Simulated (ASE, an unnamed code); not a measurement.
# How settings change the result for Be(11-20)/LiH3O2(111) interface (228 atoms)

Aim: see how far forces, energy and pressure of Be(11-20)/LiH3O2(111) interface (228 atoms) move when the settings change, and what each change costs. A setting counts as converged where the r.m.s. difference of forces stays under 1 % of the r.m.s. force.

Calculated with the unnamed code; Kohn-Sham DFT, PBE, PAW (set soft_2), plane waves.

Report form: the programs' logs are mostly left out.

### 1. The starting structure

The cell holds 228 atoms: 132 Be, 16 Li, 48 H and 32 O. Cell: a = 18.352 Å, b = 8.692 Å, c = 13.173 Å, α = 90.0°, β = 90.0°, γ = 78.1°. It derives from Be and LiH3O2. Hcp Be(11-20), 6 repeat layers, 11 surface cells, strained -0.00 and -0.00 %; C2/m (COD entry) LiH3O2(111), 2 layers, 2 cells, +2.08 and -1.83 %; outer planes 1.93 Å apart and 1.68 Å at the second interface of the periodic stack; not relaxed, displaced by a Gaussian of 0.02 Å; bonds to H set to neutron lengths (C-H 1.089, N-H 1.015, O-H 0.983, B-H 1.19 Å) where the listed ones are shorter. Regions: Be, 132 atoms (132 Be); LiH3O2, 96 atoms (16 Li, 48 H and 32 O).

What the set-up can't give: The host structure and its lattice constant were typed by rule, without a check against the phase diagram.

### 2. Plane-wave single point

The first run fixes the reference, at a cutoff of 420 eV.

Input file input.yaml:

```yaml
crystal:
  lattice:
    - [18.3522, 0.0, 0.0]
    - [1.79109, 8.50566, 0.0]
    - [0.0, 0.0, 13.17329]
  atoms:
    - { symbol: Be, position: [0.90926, 0.45519, 0.99888] }
    - { symbol: Be, position: [0.78716, 0.56339, 0.9995] }
    - { symbol: Be, position: [0.86405, 0.67914, 0.08765] }
    - { symbol: Be, position: [0.74336, 0.78892, 0.08793] }
    - { symbol: Be, position: [0.81978, 0.90672, 0.1728] }
    - { symbol: Be, position: [0.78742, 0.55932, 0.17329] }
    - { symbol: Be, position: [0.86376, 0.68204, 0.25977] }
    - { symbol: Be, position: [0.74358, 0.78386, 0.26186] }
    - { symbol: Be, position: [0.81835, 0.91034, 0.34724] }
    - { symbol: Be, position: [0.78678, 0.5619, 0.34643] }
    - { symbol: Be, position: [0.8637, 0.6786, 0.4346] }
    - { symbol: Be, position: [0.74353, 0.7895, 0.43435] }
    - { symbol: Be, position: [0.7264, 0.36492, 0.99882] }
    - { symbol: Be, position: [0.60539, 0.46713, 0.00039] }
    - { symbol: Be, position: [0.68139, 0.58903, 0.08727] }
    - { symbol: Be, position: [0.56074, 0.69664, 0.08696] }
    - { symbol: Be, position: [0.63487, 0.82103, 0.1709] }
    - { symbol: Be, position: [0.60614, 0.46954, 0.17606] }
    - { symbol: Be, position: [0.67993, 0.59189, 0.25795] }
    - { symbol: Be, position: [0.56052, 0.69745, 0.25911] }
    - { symbol: Be, position: [0.63575, 0.82114, 0.34679] }
    - { symbol: Be, position: [0.60567, 0.46889, 0.34582] }
    - { symbol: Be, position: [0.68138, 0.59064, 0.43544] }
    - { symbol: Be, position: [0.5595, 0.69591, 0.43375] }
    - { symbol: Be, position: [0.54565, 0.27177, 0.00013] }
    - { symbol: Be, position: [0.42464, 0.37674, 0.00176] }
    - { symbol: Be, position: [0.49896, 0.50519, 0.08675] }
    - { symbol: Be, position: [0.37825, 0.60997, 0.08478] }
    - { symbol: Be, position: [0.45382, 0.72458, 0.17375] }
    - { symbol: Be, position: [0.42323, 0.37918, 0.17193] }
    - { symbol: Be, position: [0.49977, 0.49967, 0.26148] }
    - { symbol: Be, position: [0.3802, 0.60358, 0.2587] }
    [... 190 atom lines left out ...]
    - { symbol: O, position: [0.59327, 0.00874, 0.78008] }
    - { symbol: O, position: [0.34276, 0.50865, 0.77825] }
    - { symbol: O, position: [0.68528, 0.30011, 0.75874] }
    - { symbol: O, position: [0.54, 0.34607, 0.8711] }
    - { symbol: O, position: [0.43564, 0.7998, 0.75801] }
    - { symbol: O, position: [0.28883, 0.84682, 0.8721] }
kpoints:
  mp_grid: { grid: [1, 2, 1] }
hamiltonian:
  xc: pbe
scf:
  occupations: { method: gaussian, width: 0.025 }
output:
  forces: true
  stress: true
  populations: true
  dos:
    method: { smearing: { sigma: 0.08 } }
    de: 0.1
    projected: { site_lists: { Be: [Be], H: [H], Li: [Li], O: [O] } }
  eigenvalues: true
  write_density: true
  write_potential: true
  volumetric_format: npy
```

Started as:

```bash
> dft run input.yaml --threads 4 --pin off --max-ram 8192MiB --backend cpu --events-out ev --progress --plain --runs-dir out
```

It took 76 s on 4 threads of Intel Xeon Platinum 8488C (Sapphire Rapids), shared host; peak memory 6.2 GiB.

The program notes that it cut back its work space to fit the memory limit.

The run gave:

| Quantity | Value |
| --- | --- |
| free energy | -34422.9850 eV |
| free energy per atom | -150.9780 eV/atom |
| SCF cycles | 13 |
| pressure | -4.826 GPa |
| r.m.s. force component | 0.8318 eV/Å |
| longest force | 3.976 eV/Å |
| Fermi energy | 5.016 eV |
| levels partly filled by over 2 per cent | 5 |
| spilling of the projection | 0.1768 |

The r.m.s. force component of 0.83 eV/Å and the pressure of -4.8 GPa set the scale for the differences below.

### 3. RPW86 exchange with PBE correlation+rVV10

The model changes to rPW86 exchange with PBE correlation+rVV10: the semilocal functional is swapped along with the treatment of dispersion, so the differences belong to both.

This step: Kohn-Sham DFT, rPW86 exchange with PBE correlation+rVV10, PAW (set soft_2), plane waves (unnamed code).

input.yaml, the sections that differ from step 2:

```yaml
hamiltonian:
  xc: { exchange: rpw86, correlation: pbe }
  dispersion: rvv10
output:
  forces: true
  stress: true
  populations: intrinsic
  dos:
    method: { smearing: { sigma: 0.15 } }
    de: 0.1
    projected: { site_lists: { Be: [Be], H: [H], Li: [Li], O: [O] } }
  eigenvalues: true
# crystal, kpoints, scf: as in step 2
```

It took 1.8 min on 4 threads; peak memory 6.7 GiB.

Keys that differ from the reference: hamiltonian.dispersion = "rvv10", hamiltonian.xc removed, hamiltonian.xc.correlation = "pbe" and hamiltonian.xc.exchange = "rpw86".

Forces differ from the reference by 60 meV/Å r.m.s., 7.2 % of their size; the pressure by -0.85 GPa. It took 1.8 min and 12 cycles; the reference's time can't be set against it, since the two runs asked for unlike analyses.

### 4. Functional r2SCAN (500 eV)

The meta-GGA r2SCAN uses the kinetic energy density as well as the density and its gradient. Besides, the cutoff goes from 420 to 500 eV.

This step: Kohn-Sham DFT, r2SCAN, PAW (set soft_2), plane waves (unnamed code).

input.yaml, the sections that differ from step 3:

```yaml
hamiltonian:
  xc: r2scan
output:
  forces: true
  stress: true
  populations: true
  dos:
    method: { smearing: { sigma: 0.1 } }
    de: 0.1
    projected: { site_lists: { Be: [Be], H: [H], Li: [Li], O: [O] } }
  eigenvalues: true
# crystal, kpoints, scf: as in step 3
```

Elapsed: 3.6 min, on 4 threads; peak memory 7.5 GiB.

The program notes that it cut back its work space to fit the memory limit.

Forces differ from the reference by 154 meV/Å r.m.s., 18 % of their size; the pressure by -0.99 GPa. It took 3.6 min and 16 cycles; the reference's time can't be set against it, since the two runs asked for unlike analyses.

### 5. Support functions medium

With localised support functions most steps grow linearly with size, though the diagonalisation grows faster unless the density matrix is cut; this run measures error and cost at this size. The level medium gives here a grid of 108×48×72 points and a radius of 3.31 Å. Besides, the program derives a nominal cutoff of 464 eV for this run, against the reference's 420.

This step: Kohn-Sham DFT, PBE, PAW (set soft_2), localised support functions (medium) (unnamed code).

input.yaml, the sections that differ from step 4:

```yaml
hamiltonian:
  xc: pbe
scf:
  occupations: { method: gaussian, width: 0.025 }
  eigensolver: { kind: { support_functions: { accuracy: medium } } }
  mixing: { beta: 0.4 }
  max_iter: 150
output:
  forces: true
  stress: true
# crystal, kpoints: as in step 4
```

Wall time 3.1 min (4 threads); peak memory 4.3 GiB; 12 min of CPU time.

The program notes that the band table was not solved further than the SCF left it and it switched symmetry off.

Keys that differ from the reference: support_functions.accuracy = "medium", scf.max_iter = 150 and scf.mixing.beta = 0.4.

Forces differ from the reference by 6.0 meV/Å r.m.s., 0.73 % of their size, within a tolerance of 1 %; the energy by -2.1 meV/atom and the pressure by -0.024 GPa. It took 3.1 min and 16 cycles; the reference's time can't be set against it, since the two runs asked for unlike analyses.

### 6. Cutoff 350 eV

A lower cutoff means fewer plane waves; the question is what that does to the forces. It goes from 420 to 350 eV.

This step: Kohn-Sham DFT, PBE, PAW (set soft_2), plane waves (unnamed code).

input.yaml, the sections that differ from step 5:

```yaml
scf:
  occupations: { method: gaussian, width: 0.025 }
output:
  forces: true
  stress: true
  populations: true
  dos:
    method: { smearing: { sigma: 0.1 } }
    de: 0.1
    projected: { site_lists: { Be: [Be], H: [H], Li: [Li], O: [O] } }
  eigenvalues: true
basis:
  ecutwfc: "350 eV"
# crystal, kpoints, hamiltonian: as in step 5
```

Elapsed: 58 s, on 4 threads; peak memory 5.3 GiB; 3.7 min of CPU time.

The program notes that the cutoff lies under the one recommended for these potentials.

Forces differ from the reference by 12 meV/Å r.m.s., 1.4 % of their size, over a tolerance of 1 %; the energy by +15 meV/atom.

### 7. Cutoff 500 eV

The basis is enlarged, to see how much basis error the reference still holds. It goes from 420 to 500 eV.

input.yaml, as its differences from that of step 6:

```diff
@@ -23,2 +23,2 @@
 basis:
-  ecutwfc: "350 eV"
+  ecutwfc: "500 eV"
```

Run time: 2.1 min. Hardware: 4 threads; peak memory 7.4 GiB; 8.3 min of CPU time.

Forces differ from the reference by 3.3 meV/Å r.m.s., 0.39 % of their size, within a tolerance of 1 %; the energy by -1.4 meV/atom. It took 2.1 min and 13 cycles; the reference's time can't be set against it, since the two runs asked for unlike analyses.

### 8. Accuracy high

The program's preset is set to high. The cutoff stays at 420 eV, so this doesn't test the plane-wave basis.

input.yaml, as its differences from that of step 7:

```diff
@@ -18,3 +18,3 @@
   dos:
-    method: { smearing: { sigma: 0.1 } }
+    method: { smearing: { sigma: 0.15 } }
     de: 0.1
@@ -22,3 +22,2 @@
   eigenvalues: true
-basis:
-  ecutwfc: "500 eV"
+accuracy: high
```

Elapsed: 80 s, on 4 threads; peak memory 6.4 GiB; 5.1 min of CPU time.

Forces differ from the reference by 0.01 meV/Å r.m.s., 0.0012 % of their size, well within a tolerance of 1 %.

### 9. Γ point alone

Γ alone is the cheapest sampling; it is sound only if the cell is large enough.

input.yaml, the sections that differ from step 8:

```yaml
kpoints:
  mp_grid: { grid: [1, 1, 1] }
output:
  forces: true
  stress: true
  populations: true
  dos:
    method: { smearing: { sigma: 0.1 } }
    de: 0.1
    projected: { site_lists: { Be: [Be], H: [H], Li: [Li], O: [O] } }
  eigenvalues: true
# crystal, hamiltonian, scf: as in step 8
# accuracy: removed
```

Elapsed: 29 s, on 4 threads; peak memory 3.1 GiB.

Forces differ from the reference by 57 meV/Å r.m.s., 6.8 % of their size, far over a tolerance of 1 %; the energy by -11 meV/atom and the pressure by -0.021 GPa. The setting is coarser than the default on purpose.

### 10. All settings compared

Each row is set against the plane-wave reference (Kohn-Sham DFT, PBE, PAW (set soft_2), plane waves; r.m.s. force component 0.832 eV/Å). Energies are set beside the reference only for runs with its functional, potentials and electron count. The program adds a Pulay correction for the finite basis to its stress, so pressure follows the cutoff otherwise than in a code without one. Times are for 4 threads of Intel Xeon Platinum 8488C (Sapphire Rapids), shared host. The reference's time includes the DOS and grids, which some other runs skip.

```csv
run,"Δ force, r.m.s. (meV/Å)",share of r.m.s. force (%),Δ energy (meV/atom),Δ pressure (GPa),cycles,time,host memory (GiB)
reference,-,-,-,-,13,76 s,6.2
rPW86 exchange with PBE correlation+rVV10,59.5,7.16,-,-0.853,12,1.8 min,6.7
functional r2SCAN (500 eV),154,18.5,-,-0.991,16,3.6 min,7.5
support functions medium,6.04,0.726,-2.13,-0.0235,16,3.1 min,4.3
cutoff 350 eV,12.0,1.45,15.4,0.0088,12,58 s,5.3
cutoff 500 eV,3.29,0.395,-1.44,-0.0129,13,2.1 min,7.4
accuracy high,0.01,0.0012,0,0,15,80 s,6.4
Γ point alone,56.8,6.83,-10.7,-0.0212,12,29 s,3.1
```

### 11. The reference in detail

The comparisons rest on this run, so its electronic structure is set out here.

Neighbours are counted within 2.73 Å (Be-Be), 2.15 Å (Be-O), 3.47 Å (Be-Li), 1.21 Å (H-O), 2.43 Å (O-Li), 2.93 Å (Li-Li).

Length of the force by element and coordination:

```csv
element,coordination,atoms,mean length of the force (eV/Å),spread,least,most
Be,all,132,0.591,0.389,0.0296,1.75
Be,7,13,0.780,0.279,0.428,1.33
Be,8,20,1.06,0.409,0.322,1.75
Be,9,9,1.09,0.351,0.571,1.74
Be,10,2,1.34,0.142,1.20,1.49
Be,11,40,0.458,0.177,0.0296,0.792
Be,12,48,0.332,0.155,0.0566,0.795
H,all,48,1.87,0.910,0.113,3.10
Li,all,16,0.386,0.176,0.0983,0.851
Li,6,6,0.375,0.0965,0.282,0.579
Li,7,6,0.337,0.173,0.0983,0.574
Li,8,1,0.851,0,0.851,0.851
Li,9,3,0.353,0.0936,0.221,0.429
O,all,32,2.20,1.16,0.490,3.98
O,3,17,1.74,1.02,0.490,3.34
O,4,15,2.71,1.09,0.846,3.98
```

By region:

```csv
region,atoms,mean length of the force (eV/Å)
Be,132,0.591
LiH3O2,96,1.73
```

States in the cell by windows of 1 eV, zero at the Fermi level; the larger projections on atomic orbitals stand beside the total:

```csv
from (eV),to (eV),total,Be s,O p,H s
-14,-11,0.0,0.0,0.0,0.0
-11,-10,16.2,4.6,7.5,3.9
-10,-9,30.9,7.5,16.1,6.5
-9,-8,38.9,18.7,13.8,3.3
-8,-7,52.1,15.4,27.8,4.1
-7,-6,35.5,21.9,10.0,0.6
-6,-5,52.2,22.0,24.8,0.1
-5,-4,62.9,23.1,29.4,0.3
-4,-3,59.0,18.2,24.4,0.2
-3,-2,42.9,17.8,4.4,0.3
-2,-1,41.9,10.1,2.1,0.9
-1,0,23.1,4.5,0.8,0.7
0,1,31.4,8.3,2.3,3.4
1,2,48.3,13.1,2.0,3.3
2,3,45.2,10.9,2.0,3.9
3,4,44.3,7.5,2.3,5.1
4,5,63.8,9.4,1.6,4.2
```

The curve was stored every 0.10 eV, coarse against its broadening of 0.08 eV, so these counts are rough.

Between -26 and -14 eV lie 64 more states.

The stored curve holds about 520 of the 552 electrons; the rest, give or take the few that broadening carries across the Fermi level, lie in deeper levels below its range.

The levels nearest the highest filled one (over half full), pooled over k-points and spins:

```csv
level less the highest filled one (eV),occupation
-0.241,2
-0.0787,2
-0.0323,1.99
-0.0104,1.86
-0.0014,1.66
0,1.62
0.0243,0.622
0.0365,0.239
0.155,0
0.219,0
0.222,0
0.259,0
```

Planar average of the electrostatic potential energy along the normal, with the Fermi level as zero, after a running mean with a triangular window 4 Å wide at its base:

```csv
height (Å),potential energy (eV)
0.0,-4.71
0.4,-5.59
0.7,-6.13
1.2,-6.67
1.5,-6.80
1.9,-6.89
2.2,-6.95
2.6,-6.96
2.9,-6.95
3.4,-6.96
3.7,-6.92
4.1,-6.83
4.5,-6.66
4.8,-6.34
5.3,-5.51
5.6,-4.84
6.0,-3.65
6.3,-2.81
6.7,-1.87
7.0,-1.60
7.5,-1.65
7.8,-1.85
8.2,-2.25
8.5,-2.52
8.9,-2.75
9.4,-2.78
9.7,-2.79
10.1,-2.83
10.4,-2.78
10.8,-2.60
11.1,-2.49
11.6,-2.42
11.9,-2.43
12.3,-2.78
12.6,-3.33
13.0,-4.38
```

Valence density in the ca plane at fractional y = 0.123, with atoms of Be and Li and H and O within 0.2 Å of it. It is the smooth field of the valence electrons, not physical close to the nuclei.

Ten steps, logarithmic in the rise over the least value, from '0' (0.0 e/Å³) to '9' (6.1 e/Å³), each cell a mean:
```
33333333333333333221111122221111111223
33333333333333333221111112221235765323
23333332333332333221111111111248997432
33333333333333333221111233211125664322
33333333333333333222112366642111111122
33323333332333332222111357753211111122
33333333333333333332111135542111111122
33333333333333333322111111111111111122
23333333333333333332233321111223531122
23333333333333333332355532112343211112
23333333333333333332233347612232111112
23333333333333333332111258812010101112
23333333333333333322111122221111111112
33333333333333333322111111221235664322
33333333333333333322111111111248997432
33333333333333333322111244221124654322
33333333333333333322112366542111111122
33333333333333333222111357753111111123
33333333333333333221111135532111111223
33333333333333333211111111111111212233
33333333333333333211223321111224542233
33333333333333333222345532123343321233
33333333333333333211233347612332111233
33333333333333333211111258712010101123
```
Columns run along c (13.2 Å), rows up along a (18.4 Å). Atoms in or near the plane, at fractional coordinates: Be at (0.00, 0.88), Be at (0.17, 0.88), Be at (0.35, 0.88), Be at (0.09, 0.77), Be at (0.26, 0.77), Be at (0.43, 0.77), Li at (0.66, 0.03), H at (0.68, 0.23), H at (0.64, 0.81), O at (0.85, 0.89), Li at (0.67, 0.53), H at (0.68, 0.73), H at (0.64, 0.32), O at (0.85, 0.39).

Electrostatic potential energy in the ca plane at fractional y = 0.123, with atoms of Be and Li and H and O within 0.2 Å of it. With pseudopotentials it is smooth inside the atoms' cores, unlike the true potential.

Values in eV, 13 rows by 16 columns, each cell a mean:
```
  4   3   3   3   2   3   3   3   7   8   6   7   7   3   6   6
-19   2 -14 -14   1 -20  -7   7   8   7   5   7   6 -18 -10 -10
  1 -15  -3  -3 -15   1  -8 -13   5   5 -14  -1   7   6   7   7
  3  -3   1   1  -4   3   0  -2   6   7  -2  -4   7   7   7   6
  5   3   4   4   3   4   3   3   7   7   7   7   5  -4   1   5
  5  -1   3   3  -2   4   1  -1   6   5  -2   1   7   6   7   7
  3 -14  -1  -2 -17   2  -6 -14   5   6  -5  -1   6   7   8   8
 -1  -1  -1  -1  -1  -1   0   1   7   8   7   7   6 -14  -5   3
 -5   0  -3  -2   1  -4  -1   3   7   5  -9   5   6  -2   1   0
  3  -6   1   1  -6   3  -1  -5   6   6  -8  -5   7   8   8   7
-15   3 -13 -10   3 -17  -6   7   8   7   4   4   7   2   4  -8
 -1   5   1   1   5   0   3   7   8   6   7   7   6  -2   3   2
  1   5   1   1   5   1   3   7   8   6 -12  -5   6   7   7   3
```
Columns run along c (13.2 Å; values clipped at the 3rd and 97th percentile), rows up along a (18.4 Å). Atoms in or near the plane, at fractional coordinates: Be at (0.00, 0.88), Be at (0.17, 0.88), Be at (0.35, 0.88), Be at (0.09, 0.77), Be at (0.26, 0.77), Be at (0.43, 0.77), Li at (0.66, 0.03), H at (0.68, 0.23), H at (0.64, 0.81), O at (0.85, 0.89), Li at (0.67, 0.53), H at (0.68, 0.73), H at (0.64, 0.32), O at (0.85, 0.39).

Forces differ by site in this geometry: Be atoms with 9 neighbours bear 1.1 eV/Å on average, against 0.33 eV/Å for those with 12.

[end of part 1 of 2]

[Logs are printed without paths, hosts, clocks, repeated set-up lines and the standing remarks that a program may print on its own settings, such as how far it seeks lower states.]

[Hosts, paths, dates, database ids (printed as entryN), source tags and the programs' standing remarks are cut or masked in the printed files.]
